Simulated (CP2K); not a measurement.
Consider cyclopentenone at its PBE geometry (Å).

```xyz
12

O     2.4537    0.3413   -0.6206
C     1.2617    0.2596   -0.3380
C     0.5178   -1.0228    0.0762
C    -0.9352   -0.5887    0.3327
C    -0.9370    0.8894    0.0449
C     0.2695    1.3581   -0.3265
H     0.6103   -1.7632   -0.7297
H     1.0048   -1.4562    0.9596
H    -1.2646   -0.7839    1.3652
H    -1.6588   -1.1095   -0.3138
H    -1.8416    1.4919    0.1362
H     0.5195    2.3841   -0.5861
```

Method: CP2K XAS_TDP, all-electron GAPW, PBEh(45%), aug-cc-pVDZ, TDA, no relativity.

Where do the O K-edge lines lie, and how strong are they?

Leading lines: O1 526.41 eV. The leading line of an atom is its first one with 35 % of the strongest within 2.5 eV of its lowest line over the strength cut. 

The first six lines of each atom with a strength over 0.0015:

```
            atom  energy (eV)  states  strength, one atom
O1 (bonded to C)       526.41       1              0.0398
                       532.05       1              0.0021
                       533.88       1              0.0025
                       534.34       1              0.0018
                       535.45       1              0.0062
                       535.80       1              0.0049
```

Lines are vertical, at one geometry, with no vibrational structure. Without a correction of the core level, line positions, and the gaps between valence and Rydberg lines, follow the share of exact exchange. At this level such K lines come out 3 to 6 eV under measured ones. These values hold no scalar relativity, about 0.4 eV for O 1s. Rydberg lines, and the discretised continuum above threshold, depend on the basis and the box.

Measured cost: 71 s on 2 threads of Arm Neoverse V2, shared host (CP2K, core-level spectrum, PBEh(45%), all-electron, C5H6O, 12 atoms, basis aug-cc-pVDZ).

[Banner, clock and machine lines of the logs are left out without a mark of their own.]

[Logs are printed without paths, hosts, clocks, repeated set-up lines and the standing remarks that a program may print on its own settings, such as how far it seeks lower states.]

[Hosts, paths, dates, database ids (printed as entryN), source tags and the programs' standing remarks are cut or masked in the printed files.]
